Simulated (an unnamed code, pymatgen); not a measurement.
## Powder indexing, worked

A single-phase powder gives the lines below with neutrons of λ = 1.594 Å (absorption by Ir left out). It contains Ir, Fe, Ca and H.

The pattern is calculated, not measured: kinematic powder neutron diffraction, constant wavelength, bound coherent scattering lengths of natural elements, Lorentz factor 1/(sin² θ cos θ), nuclear scattering alone (pymatgen; no thermal factor). In this Laue class inequivalent planes fall at the same angle; a line is named by one strong member, which may differ between radiations. Listed are all lines between 0° and 65°.

```
2θ (°)      I
20.159   55.8
27.170    9.0
34.066  100.0
40.979   26.1
48.012   47.0
49.864   25.4
52.576   57.4
56.039    2.5
60.174   37.7
63.344    1.9
64.918   73.8
```

Q: What are the crystal system, the lattice parameters and the possible space groups?

A cell with hexagonal axes accounts for every line: 1/d² = 4(h² + hk + k²)/(3a²) + l²/c². Least squares over the listed lines gives 4/(3a²) = 0.086856 and 1/c² = 0.048223 Å⁻².

```
2θ (°)  1/d² obs  hkl  1/d² calc
20.159   0.04822  001    0.04822
27.170   0.08686  100    0.08686
34.066   0.13508  101    0.13508
40.979   0.19289  002    0.19289
48.012   0.26056  110    0.26057
49.864   0.27975  012    0.27975
52.576   0.30879  111    0.30879
56.039   0.34742  200    0.34742
60.174   0.39564  201    0.39564
63.344   0.43400  003    0.43400
64.918   0.45346  112    0.45346
```

Cell: a = 3.9181 Å, c = 4.5538 Å; volume 60.5 Å³.

In the true structure no condition holds for general hkl: the lattice is primitive. The space group sets no further condition on zones or rows. Absences alone leave P3, P-3, P312, P321, P3m1, P31m, P-31m, P-3m1, P6, P-6, P6/m, P622, P6mm, P-6m2, P-62m and P6/mmm; intensities must choose among them.

The lines alone don't give the cell's content. In the model, 1 formula unit of CaFeHIr fills the cell, 15.1 Å³ a site, density 7.93 g/cm³.

The structure behind the pattern is CaFeHIr in P3m1 (no. 156):

| site | atom | x | y | z |
| --- | --- | --- | --- | --- |
| 1a | Ir | 0 | 0 | 0.5112 |
| 1b | Fe | 1/3 | 2/3 | 0.5753 |
| 1c | Ca | 2/3 | 1/3 | 0.0367 |
| 1b | H | 1/3 | 2/3 | 0.9119 |

The structure is made up (other elements in a known structure type) and was relaxed with DFT (PBEsol) in that symmetry; it need not be stable.

What the underlying runs cost (CaFeHIr), all on 4 threads of Arm Neoverse V2, shared host:

| program | run | level | atoms | k-mesh | cutoff | wall time |
| --- | --- | --- | --- | --- | --- | --- |
| pymatgen | neutron powder pattern | – | – | – | – | 1 s |
| unnamed code | cell relaxation | PBEsol, spin-polarised | 4 | 8×8×6 | 420 eV | 40 s |

[Logs are printed without paths, hosts, clocks, repeated set-up lines and the standing remarks that a program may print on its own settings, such as how far it seeks lower states.]

[A formula made up here can match a known compound.]
